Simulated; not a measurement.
# Cr(100) / 4 layers LiF / Cr(100) under bias

Wanted: I(V), the biased transmission and the potential profile of Cr(100) / 4 layers LiF / Cr(100).

Calculated with an electronic-structure code; plane-wave DFT, PBE+D3(BJ), PAW files; relaxation of a short slab with its lowest layers held; PAW set soft_1, in the first sound run; inputs show where later runs differ.

### Step 1. Starting point

The cell holds 16 atoms: 8 Cr, 4 F and 4 Li. Its edges and angles: a = 2.884 Å, b = 2.884 Å, c = 35.413 Å, α = 90.0°, β = 90.0°, γ = 90.0°. It derives from LiF and Cr. Vacuum lies along c.

### Step 2. Relaxing the junction's middle

The distances at the junction aren't known in advance. A short slab of four layers a side finds them cheaply; its lowest layers are held. D3(BJ) dispersion is added in case the barrier binds weakly; it also acts between the metal's atoms, where it tends to overbind.

The input, input.yaml:

```yaml
crystal:
  lattice:
    - [2.8839, 0.0, 0.0]
    - [0.0, 2.8839, 0.0]
    - [0.0, 0.0, 35.4130360624]
  atoms:
    - { symbol: Cr, position: [0.5, 0.5, 0.1694291331] }
    - { symbol: Cr, position: [0.0, 0.0, 0.2101471895] }
    - { symbol: Cr, position: [0.5, 0.5, 0.2508652459] }
    - { symbol: Cr, position: [0.0, 0.0, 0.2915833023] }
    - { symbol: F, position: [0.0, 0.0, 0.37347405] }
    - { symbol: Li, position: [0.5, 0.5, 0.37347405] }
    - { symbol: F, position: [0.5, 0.5, 0.4295864945] }
    - { symbol: Li, position: [0.0, 0.0, 0.4295864945] }
    - { symbol: F, position: [0.0, 0.0, 0.485698939] }
    - { symbol: Li, position: [0.5, 0.5, 0.485698939] }
    - { symbol: F, position: [0.5, 0.5, 0.5418113835] }
    - { symbol: Li, position: [0.0, 0.0, 0.5418113835] }
    - { symbol: Cr, position: [0.5, 0.5, 0.6237021311] }
    - { symbol: Cr, position: [0.0, 0.0, 0.6644201876] }
    - { symbol: Cr, position: [0.5, 0.5, 0.705138244] }
    - { symbol: Cr, position: [0.0, 0.0, 0.7458563004] }
kpoints:
  mp_grid: { grid: [9, 9, 1] }
hamiltonian:
  xc: pbe
  dispersion: d3bj
  pseudopotentials: { kind: paw, paw: { folder: soft_1 } }
scf:
  occupations: { method: fermi_dirac, width: 0.1 }
relax:
  f_tol: 0.03
  max_steps: 80
  constraints: [{ sites: [0, 1] }]
output:
  write_potential: true
  write_density: true
  volumetric_format: npy
```

The run is started by

```sh
dft run input.yaml --threads 4 --pin off --max-ram 15360MiB --backend cpu --events-out ev --progress --plain --runs-dir out
```

Numbers of over 12 decimals in the logs are rounded to 6 here.

The program printed:

```text
Warning: crystal.symmetry: narrowed to the stabiliser of the relax constraints — unitary ops 16 → 8; lowered at sites 0, 1, 14, 15 (the operations that carried what is held of a site onto what its image site leaves free; the constrained walk keeps no symmetry that its constraints do not admit)
Engine: dft, aarch64-unknown-linux-gnu
Pseudopotentials: kind: paw
Pseudopotential: Cr, paw, valence charge 14, recommended cutoff 420 eV (normal), soft_1/Cr.paw
Pseudopotential: F, paw, valence charge 7, recommended cutoff 420 eV (normal), soft_1/F.paw
Pseudopotential: Li, paw, valence charge 3, recommended cutoff 420 eV (normal), soft_1/Li.paw
Functional definition: PBE
  parameter kappa = 0.804
  parameter beta = 0.066725
  exchange = pbe_x(kappa = kappa, mu = beta*pi^2/3)
  correlation = pbe_c(beta = beta)
Crystal: 16 atoms, lattice volume = 294.526 Å³
Basis set: ecut = 420 eV, 5739 PW (Γ), exchange–correlation on 40×40×480 points (8 copies of the dense FFT grid, shifted against one another)
Bands: 92, of which v1, the nominal top of the filled ones, is band 76 counted from 1 (75 counted from 0)
Symmetry: 8 space group operations
k-points: 15 of 81
Non-local potential: Cr, projectors of the file, l = 0: 3, l = 1: 2, l = 2: 3, l = 3: 1
Non-local potential: F, projectors of the file, l = 0: 2, l = 1: 2, l = 2: 1
Non-local potential: Li, projectors of the file, l = 0: 3, l = 1: 2, l = 2: 1
PAW form: soft (Blöchl's): semilocal exchange-correlation on the pseudo side does not see the compensation charge
PAW one-centre angular grid: Cr, 590 points (default); XC on 64 Gauss nodes
PAW one-centre angular grid: F, 110 points (default); XC on 64 Gauss nodes
PAW one-centre angular grid: Li, 110 points (default); XC on 96 Gauss nodes
Initial density: superposition of atomic densities (neutral atoms: chi_scale 0, normalization atom)
Initial wavefunctions: pseudopotential atomic-orbital guess
Functional: x = pbe(κ = 0.804, μ = 0.219515), c = pbe(β = 0.066725)
SCF iter   1: F=—  HF=-31101.062020 eV  |F-HF|=—  |Δ(HF+E_count)|=         —  Δρ=1.63e-1  dr2=1.55e2  ethr=3.10e-3  ⟨swp⟩=8.0  Hψ=5667  notcnv=0
preconditioner: auto → LDOS  [metal: Δε(μ)=0.025 eV  Ē_g=6.704 eV  σ=0.100 eV  W_gap=0.06  n_scr=78 (ndim 8)  ℏωp=18.4 eV  f_vac=0.331  D(μ)=11.95/eV (n_scr^D=106)  β→1.0]
SCF iter   2: F=—  HF=-31115.832696 eV  |F-HF|=—  |Δ(HF+E_count)|=    1.48e1  Δρ=2.33e-1  dr2=2.14e2  ethr=3.10e-3  ⟨swp⟩=4.9  Hψ=4023  notcnv=0
SCF iter   3: F=—  HF=-31084.553302 eV  |F-HF|=—  |Δ(HF+E_count)|=    3.13e1  Δρ=6.11e-2  dr2=1.33e1  ethr=3.10e-3  ⟨swp⟩=3.6  Hψ=3554  notcnv=0
SCF iter   4: F=—  HF=-31082.649679 eV  |F-HF|=—  |Δ(HF+E_count)|=    1.90e0  Δρ=3.46e-2  dr2=5.52e0  ethr=3.10e-3  ⟨swp⟩=2.7  Hψ=3032  notcnv=0
SCF iter   5: F=—  HF=-31082.376826 eV  |F-HF|=—  |Δ(HF+E_count)|=   2.73e-1  Δρ=5.49e-3  dr2=1.89e-1  ethr=3.10e-3  ⟨swp⟩=2.0  Hψ=1732  notcnv=0
SCF iter   6: F=—  HF=-31082.404680 eV  |F-HF|=—  |Δ(HF+E_count)|=   2.79e-2  Δρ=3.50e-3  dr2=3.95e-2  ethr=1.24e-4  ⟨swp⟩=2.1  Hψ=2167  notcnv=0
SCF iter   7: F=—  HF=-31082.403532 eV  |F-HF|=—  |Δ(HF+E_count)|=   1.15e-3  Δρ=1.75e-3  dr2=1.33e-2  ethr=2.60e-5  ⟨swp⟩=2.0  Hψ=1898  notcnv=0
SCF iter   8: F=—  HF=-31082.403526 eV  |F-HF|=—  |Δ(HF+E_count)|=   5.40e-6  Δρ=8.12e-4  dr2=5.93e-3  ethr=8.76e-6  ⟨swp⟩=2.0  Hψ=1926  notcnv=0
SCF iter   9: F=—  HF=-31082.403535 eV  |F-HF|=—  |Δ(HF+E_count)|=   8.77e-6  Δρ=3.01e-4  dr2=3.45e-4  ethr=3.90e-6  ⟨swp⟩=1.7  Hψ=1437  notcnv=0
SCF iter  10: F=—  HF=-31082.403596 eV  |F-HF|=—  |Δ(HF+E_count)|=   6.10e-5  Δρ=1.71e-4  dr2=1.56e-4  ethr=2.27e-7  ⟨swp⟩=2.0  Hψ=1957  notcnv=0
SCF iter  11: F=—  HF=-31082.403597 eV  |F-HF|=—  |Δ(HF+E_count)|=   9.12e-7  Δρ=6.49e-5  dr2=2.50e-5  ethr=1.03e-7  ⟨swp⟩=1.5  Hψ=1446  notcnv=0
SCF iter  12: F=-31082.403596 eV  HF=-31082.403598 eV  |F-HF|=1.61e-6  |Δ(HF+E_count)|=   7.68e-7  Δρ=2.09e-5  dr2=2.08e-6  ethr=1.48e-8  ⟨swp⟩=12.3  Hψ=12156  notcnv=0
SCF 1 converged in 12 iterations: F = -31082.403596 eV  dr2 = 2.08e-6
  greatest PAW one-centre occupation: 1.000 electrons in one spin orbital (limit 2), on the Cr atom at site 1 (counted from 0), in its partial waves of l = 0
relax step   1: F+E_penalty+E_count = -31082.40359618 eV  Δ(F+E_penalty+E_count) = +0.000e0 eV  max|allowed force component| = 1.641e0 eV/Å  Δτ_max = 0.0000 Å  (12 SCF iters, dr2 threshold 2.25e-5 eV, accepted)
Initial density: handed on by an earlier stage of this run
Initial wavefunctions: those handed on with the density
SCF iter   1: F=—  HF=-31083.171730 eV  |F-HF|=—  |Δ(HF+E_count)|=         —  Δρ=3.94e-2  dr2=1.72e1  ethr=3.10e-3  ⟨swp⟩=5.1  Hψ=3168  notcnv=0
preconditioner: auto → LDOS  [metal: Δε(μ)=0.013 eV  Ē_g=4.278 eV  σ=0.100 eV  W_gap=0.03  n_scr=78 (ndim 8)  ℏωp=18.4 eV  f_vac=0.340  D(μ)=13.79/eV (n_scr^D=116)  β→1.0]
SCF iter   2: F=—  HF=-31082.984835 eV  |F-HF|=—  |Δ(HF+E_count)|=   1.87e-1  Δρ=2.52e-2  dr2=2.76e0  ethr=3.10e-3  ⟨swp⟩=2.0  Hψ=1747  notcnv=0
SCF iter   3: F=—  HF=-31082.902301 eV  |F-HF|=—  |Δ(HF+E_count)|=   8.25e-2  Δρ=1.34e-2  dr2=8.30e-1  ethr=1.81e-3  ⟨swp⟩=2.4  Hψ=1855  notcnv=0
SCF iter   4: F=—  HF=-31082.874951 eV  |F-HF|=—  |Δ(HF+E_count)|=   2.74e-2  Δρ=1.89e-3  dr2=1.49e-2  ethr=5.46e-4  ⟨swp⟩=2.0  Hψ=1726  notcnv=0
SCF iter   5: F=—  HF=-31082.874168 eV  |F-HF|=—  |Δ(HF+E_count)|=   7.83e-4  Δρ=5.87e-4  dr2=4.66e-3  ethr=9.79e-6  ⟨swp⟩=2.1  Hψ=1767  notcnv=0
SCF iter   6: F=—  HF=-31082.874264 eV  |F-HF|=—  |Δ(HF+E_count)|=   9.63e-5  Δρ=2.08e-4  dr2=6.90e-4  ethr=3.07e-6  ⟨swp⟩=1.8  Hψ=1462  notcnv=0
SCF iter   7: F=—  HF=-31082.874318 eV  |F-HF|=—  |Δ(HF+E_count)|=   5.35e-5  Δρ=1.20e-4  dr2=1.01e-4  ethr=4.54e-7  ⟨swp⟩=2.0  Hψ=1761  notcnv=0
SCF iter   8: F=-31082.874297 eV  HF=-31082.874320 eV  |F-HF|=2.33e-5  |Δ(HF+E_count)|=   2.60e-6  Δρ=6.14e-5  dr2=2.69e-5  ethr=6.58e-8  ⟨swp⟩=10.6  Hψ=11384  notcnv=0
SCF 2 converged in 8 iterations: F = -31082.874297 eV  dr2 = 2.69e-5
  greatest PAW one-centre occupation: 1.000 electrons in one spin orbital (limit 2), on the Cr atom at site 14 (counted from 0), in its partial waves of l = 0
relax step   2: F+E_penalty+E_count = -31082.87429711 eV  Δ(F+E_penalty+E_count) = -4.707e-1 eV  max|allowed force component| = 1.316e0 eV/Å  Δτ_max = 0.1945 Å  (8 SCF iters, dr2 threshold 1.00e-4 eV, accepted)
SCF iter   1: F=—  HF=-31083.512813 eV  |F-HF|=—  |Δ(HF+E_count)|=         —  Δρ=4.48e-2  dr2=2.27e1  ethr=3.10e-3  ⟨swp⟩=4.8  Hψ=3203  notcnv=0
preconditioner: auto → LDOS  [metal: Δε(μ)=0.044 eV  Ē_g=4.416 eV  σ=0.100 eV  W_gap=0.11  n_scr=78 (ndim 8)  ℏωp=18.4 eV  f_vac=0.346  D(μ)=11.62/eV (n_scr^D=98)  β→1.0]
[...]
relax step   5: F+E_penalty+E_count = -31083.37681862 eV  Δ(F+E_penalty+E_count) = -1.265e-1 eV  max|allowed force component| = 1.735e-1 eV/Å  Δτ_max = 0.1948 Å  (9 SCF iters, dr2 threshold 1.43e-5 eV, accepted)
relax step   6: F+E_penalty+E_count = -31083.47672686 eV  Δ(F+E_penalty+E_count) = -9.991e-2 eV  max|allowed force component| = 2.336e-1 eV/Å  Δτ_max = 0.1916 Å  (11 SCF iters, dr2 threshold 8.87e-6 eV, accepted)
relax step   7: F+E_penalty+E_count = -31083.53454994 eV  Δ(F+E_penalty+E_count) = -5.782e-2 eV  max|allowed force component| = 2.041e-1 eV/Å  Δτ_max = 0.1937 Å  (10 SCF iters, dr2 threshold 1.61e-5 eV, accepted)
relax step   8: F+E_penalty+E_count = -31083.59974998 eV  Δ(F+E_penalty+E_count) = -6.520e-2 eV  max|allowed force component| = 1.233e-1 eV/Å  Δτ_max = 0.1936 Å  (9 SCF iters, dr2 threshold 3.18e-5 eV, accepted)
relax step   9: F+E_penalty+E_count = -31083.67030180 eV  Δ(F+E_penalty+E_count) = -7.055e-2 eV  max|allowed force component| = 1.139e-1 eV/Å  Δτ_max = 0.1951 Å  (10 SCF iters, dr2 threshold 5.55e-6 eV, accepted)
relax step  10: F+E_penalty+E_count = -31083.74413924 eV  Δ(F+E_penalty+E_count) = -7.384e-2 eV  max|allowed force component| = 1.112e-1 eV/Å  Δτ_max = 0.1919 Å  (10 SCF iters, dr2 threshold 4.73e-6 eV, accepted)
relax step  11: F+E_penalty+E_count = -31083.81370176 eV  Δ(F+E_penalty+E_count) = -6.956e-2 eV  max|allowed force component| = 1.714e-1 eV/Å  Δτ_max = 0.1946 Å  (10 SCF iters, dr2 threshold 1.05e-5 eV, accepted)
relax step  12: F+E_penalty+E_count = -31083.86831887 eV  Δ(F+E_penalty+E_count) = -5.462e-2 eV  max|allowed force component| = 1.479e-1 eV/Å  Δτ_max = 0.1975 Å  (9 SCF iters, dr2 threshold 2.80e-5 eV, accepted)
relax step  13: F+E_penalty+E_count = -31083.89934732 eV  Δ(F+E_penalty+E_count) = -3.103e-2 eV  max|allowed force component| = 2.427e-1 eV/Å  Δτ_max = 0.1944 Å  (9 SCF iters, dr2 threshold 1.63e-5 eV, accepted)
relax step  14: F+E_penalty+E_count = -31083.90913231 eV  Δ(F+E_penalty+E_count) = -9.785e-3 eV  max|allowed force component| = 1.021e-1 eV/Å  Δτ_max = 0.1943 Å  (9 SCF iters, dr2 threshold 4.39e-5 eV, accepted)
relax step  15: F+E_penalty+E_count = -31083.91154624 eV  Δ(F+E_penalty+E_count) = -2.414e-3 eV  max|allowed force component| = 2.442e-2 eV/Å  Δτ_max = 0.0329 Å  (8 SCF iters, dr2 threshold 1.84e-6 eV, accepted)
iter 1 solved again at ethr=1.81e-9 eV; its pass at ethr=3.10e-3 eV (dr2=2.75e-6 eV) is discarded
SCF iter   1: F=—  HF=-31083.911211 eV  |F-HF|=—  |Δ(HF+E_count)|=         —  Δρ=2.00e-5  dr2=2.74e-6  ethr=1.81e-9  ⟨swp⟩=1.0  Hψ=3300  notcnv=0
preconditioner: auto → LDOS  [metal: Δε(μ)=0.009 eV  Ē_g=4.991 eV  σ=0.100 eV  W_gap=0.02  n_scr=78 (ndim 8)  ℏωp=18.4 eV  f_vac=0.398  D(μ)=13.15/eV (n_scr^D=116)  β→1.0]
SCF iter   2: F=—  HF=-31083.911546 eV  |F-HF|=—  |Δ(HF+E_count)|=   3.36e-4  Δρ=2.82e-5  dr2=4.54e-6  ethr=1.80e-9  ⟨swp⟩=2.1  Hψ=2526  notcnv=0
SCF iter   3: F=—  HF=-31083.911546 eV  |F-HF|=—  |Δ(HF+E_count)|=   8.74e-8  Δρ=1.09e-5  dr2=8.31e-7  ethr=1.80e-9  ⟨swp⟩=2.0  Hψ=1553  notcnv=0
SCF iter   4: F=—  HF=-31083.911546 eV  |F-HF|=—  |Δ(HF+E_count)|=   3.26e-8  Δρ=8.55e-6  dr2=5.60e-7  ethr=5.47e-10  ⟨swp⟩=2.0  Hψ=1524  notcnv=0
SCF iter   5: F=-31083.911546 eV  HF=-31083.911547 eV  |F-HF|=6.55e-8  |Δ(HF+E_count)|=   3.37e-8  Δρ=3.46e-6  dr2=7.68e-8  ethr=6.58e-11  ⟨swp⟩=9.0  Hψ=9481  notcnv=0
SCF 16 converged in 5 iterations: F = -31083.911546 eV  dr2 = 7.68e-8
relax step  16: F+E_penalty+E_count = -31083.91154646 eV  Δ(F+E_penalty+E_count) = -2.178e-7 eV  max|allowed force component| = 2.431e-2 eV/Å  Δτ_max = 0.0000 Å  (5 SCF iters, accepted)
NSCF: frozen V_eff on 15 k-points
the band table was solved once a step of the walk had ended and its energy, with any forces and stress, was formed, with the checks that follow a solve (6185 applications of the Hamiltonian). They found nothing against the state; the energy, forces and stress were not computed again (output.eigenvalues in the input reference)
WARN: The output density's exchange-correlation potential varies sharply where the density is thin. Do not read a vacuum level from v_tot or v_xc, or from such a field of the output density. On a cell that repeats whose density bears no net charge and no dipole along the vacuum's axis use v_es (v_loc + v_h of the components); under efield.dipole_correction with no amplitude use v_es + v_field, which holds any externa [...]
SCF converged after 5 iterations
Free energy (F): -31083.911546 eV
Harris-Foulkes:  -31083.911547 eV  (|F-HF|=6.55e-8)
Internal energy: -31083.482308 eV  (E = F + TS)
E sigma→0 (E₀):  -31083.696927 eV
Entropy (-TS):   -0.429239 eV (-26.827 meV/atom)
Fermi energy:    5.857904 eV
--- Per-component energies (eV) ---
  E_band       = -3157.837223
  E_kinetic    = 3287.129294
  E_local      = -242958.371487  (includes V_loc(G=0)·N_el)
  E_nonlocal   = 616.578439
  E_hartree    = 120026.347036
  E_xc         = -1271.817751
  E_vxc        = -1622.182087  (∫ρ·V_xc dr)
  E_paw        = -10673.077115  (= ΣΔE_a)
  E_vpaw       = -2533.741075  (= ΣTr[D̂ρ^β])
  E_aug_tail   = 0.010118  (compensation charges beyond the density's cutoff)
  E_ewald      = 99894.054709
  E_disp       = -4.335550  (pairwise vdW)
  E_smearing   = -0.429239  (= −TS)
  E_closure    = -0.000000  (closes the sum)
  Σ components = -31083.911546   (vs F -31083.911546, Δ=0.00e0)
--- Forces (eV/Å), atoms counted from 1 ---
  atom   1  Cr     0.00000000     0.00000000     1.83796228
  atom   2  Cr    -0.00000000     0.00000000    -1.86497188
  atom   3  Cr     0.00000000     0.00000000     0.00187927
  atom   4  Cr     0.00000000     0.00000000     0.02431481
  atom   5  F      0.00000000     0.00000000     0.01609138
  atom   6  Li     0.00000000     0.00000000    -0.00385238
  atom   7  F     -0.00000000     0.00000000     0.01922003
  atom   8  Li    -0.00000000     0.00000000    -0.02026748
  atom   9  F     -0.00000000     0.00000000     0.00964671
  atom  10  Li    -0.00000000     0.00000000    -0.01484648
  atom  11  F      0.00000000     0.00000000    -0.01197476
  atom  12  Li     0.00000000     0.00000000    -0.01285547
  atom  13  Cr     0.00000000     0.00000000     0.00436210
  atom  14  Cr    -0.00000000     0.00000000    -0.00014934
  atom  15  Cr    -0.00000000     0.00000000     0.01609377
  atom  16  Cr     0.00000000     0.00000000    -0.00058793
  max |Σ_I F_I| component: 6.46e-5 eV/Å
--- Band table (eV; the first three rows and the last of 15) ---
  k-point 0: bands = [... 72 lower, 5.6224, 5.6224, 5.6858, 5.6858, 5.6884, 5.7551, 6.1709, 6.2100, ... 12 higher]
  k-point 1: bands = [... 72 lower, 5.5928, 5.6816, 5.7298, 5.7366, 5.8340, 5.8934, 5.9646, 6.1845, ... 12 higher]
  k-point 2: bands = [... 72 lower, 5.3665, 5.6188, 5.6426, 5.6593, 5.7703, 5.8556, 6.3363, 6.5421, ... 12 higher]
  k-point 14: bands = [... 72 lower, 6.1719, 6.4384, 6.5461, 6.6468, 6.7443, 6.9080, 6.9851, 7.0458, ... 12 higher]
--- Relaxed structure (16 steps of the walk, 16 accepted, 0 SCFs on fresh bases) ---
  F+E_penalty+E_count = -31083.91154646 eV   max|allowed force component| = 2.431e-2 eV/Å
  atoms:
    - { symbol: Cr, position: [0.5, 0.5, 0.169429] }
    - { symbol: Cr, position: [0.0, 0.0, 0.210147] }
    - { symbol: Cr, position: [0.5, 0.5, 0.251771] }
    - { symbol: Cr, position: [0, 0.0, 0.285799] }
    - { symbol: F, position: [0, 0.0, 0.346157] }
    - { symbol: Li, position: [0.5, 0.5, 0.343855] }
    - { symbol: F, position: [0.5, 0.5, 0.401137] }
    - { symbol: Li, position: [0, 0.0, 0.401997] }
    - { symbol: F, position: [0, 0.0, 0.457328] }
    - { symbol: Li, position: [0.5, 0.5, 0.457009] }
    - { symbol: F, position: [0.5, 0.5, 0.512352] }
    - { symbol: Li, position: [0, 0.0, 0.515192] }
    - { symbol: Cr, position: [0.5, 0.5, 0.572800] }
    - { symbol: Cr, position: [0, 0.0, 0.604680] }
    - { symbol: Cr, position: [0.5, 0.5, 0.649955] }
    - { symbol: Cr, position: [0, 0.0, 0.681821] }
```

Wall time 3.3 min (4 threads of Arm Neoverse V2, shared host); peak memory 0.96 GiB.

This run has no spin polarisation, although Cr can carry a moment.

Step by step:

| step | energy less that of the first step (eV) | largest force component (eV/Å) |
| --- | --- | --- |
| 1 | 0.0000 | 1.6409 |
| 2 | -0.4707 | 1.3159 |
| 3 | -0.7342 | 0.4927 |
| 4 | -0.8467 | 0.3195 |
| 5 | -0.9732 | 0.1735 |
| 6 | -1.0731 | 0.2336 |
| 7 | -1.1310 | 0.2041 |
| 8 | -1.1962 | 0.1233 |
| 9 | -1.2667 | 0.1139 |
| 10 | -1.3405 | 0.1112 |
| 11 | -1.4101 | 0.1714 |
| 12 | -1.4647 | 0.1479 |
| 13 | -1.4958 | 0.2427 |
| 14 | -1.5055 | 0.1021 |
| 15 | -1.5079 | 0.0244 |
| 16 | -1.5079 | 0.0243 |

The atoms that moved most (Å):

```csv
atom,dx,dy,dz,length
Cr16,0.000,0.000,-2.268,2.268
Cr14,0.000,0.000,-2.116,2.116
Cr15,0.000,0.000,-1.954,1.954
Cr13,0.000,0.000,-1.803,1.803
Li6,0.000,0.000,-1.049,1.049
F11,0.000,0.000,-1.043,1.043
Li10,0.000,0.000,-1.016,1.016
F7,0.000,0.000,-1.008,1.008
```

This step gave:

```
free energy             : -31083.9115 eV
energy at zero smearing : -31083.6969 eV
Fermi energy            : 5.858 eV
```

One spacing between layers goes from 2.90 Å at the start to 2.04 Å. The largest force component on a free atom ends at 0.024 eV/Å, under the tolerance of 0.03, after 16 steps.

[end of part 1 of 2]

[Logs are printed without paths, hosts, clocks, repeated set-up lines and the standing remarks that a program may print on its own settings, such as how far it seeks lower states.]

[Hosts, paths, dates, database ids (printed as entryN), source tags and the programs' standing remarks are cut or masked in the printed files.]
